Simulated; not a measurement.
# Calculated records

### I(V) of Fe(110) / 5.5 Å vacuum / Fe(110)

The cell holds 24 atoms: 24 Fe. Cell: a = 2.482 Å, b = 2.482 Å, c = 64.092 Å, α = 90.0°, β = 90.0°, γ = 109.5°. It derives from Fe. Regions: left lead, 12 atoms (12 Fe); right lead, 12 atoms (12 Fe). Vacuum lies along c.

```yaml
method: plane-wave DFT, PBE, PAW files, collinear spin; density and current solved under bias between two reservoirs (Landauer), atoms on ideal sites; PAW set soft_1
program: unnamed code
settings_of_one_run: cutoff 420 eV, 8×8×1 k-mesh, Fermi-Dirac occupations, smearing width 0.1 eV, left face Fe(110), right face Fe(110), gap 5.5 A, plane to plane, alignment parallel, PAW set soft 1, starting moments on Fe, summing to 72 μB
cost: 2 runs, 1.9 h in all on 4 threads of Intel Xeon Platinum 8259CL at 2.50GHz (Skylake/Cascade Lake), shared host (the runs of this entry)
notes: The run is spin-polarised, with a total moment of 56.21 μB a cell (absolute 59.11). The program’s warnings: xc potential rough in thin density. On every other k-point the current differs by up to 5.3 % (at 0.5 V), a sign, though no proof, that the mesh serves. One magnetic start was tried for each arrangement, and the two spins conduct in parallel without mixing.
conductance_at_0_v: 5.1e13 S/m²
current_density_at_0p2_v: 8.40e12 A/m²
current_density_at_0p5_v: 1.95e13 A/m²
current_density_at_1_v: 3.60e13 A/m²
voltage_drop_at_1_v: 0.975 V
```

The junction passes 3.6e13 A/m² at 1 V and has a conductance of 5.1e13 S/m² at 0 V. With 0.038 G0 per surface cell the junction is in the tunnelling regime.

[Logs are printed without paths, hosts, clocks, repeated set-up lines and the standing remarks that a program may print on its own settings, such as how far it seeks lower states.]

[Hosts, paths, dates, database ids (printed as entryN), source tags and the programs' standing remarks are cut or masked in the printed files.]
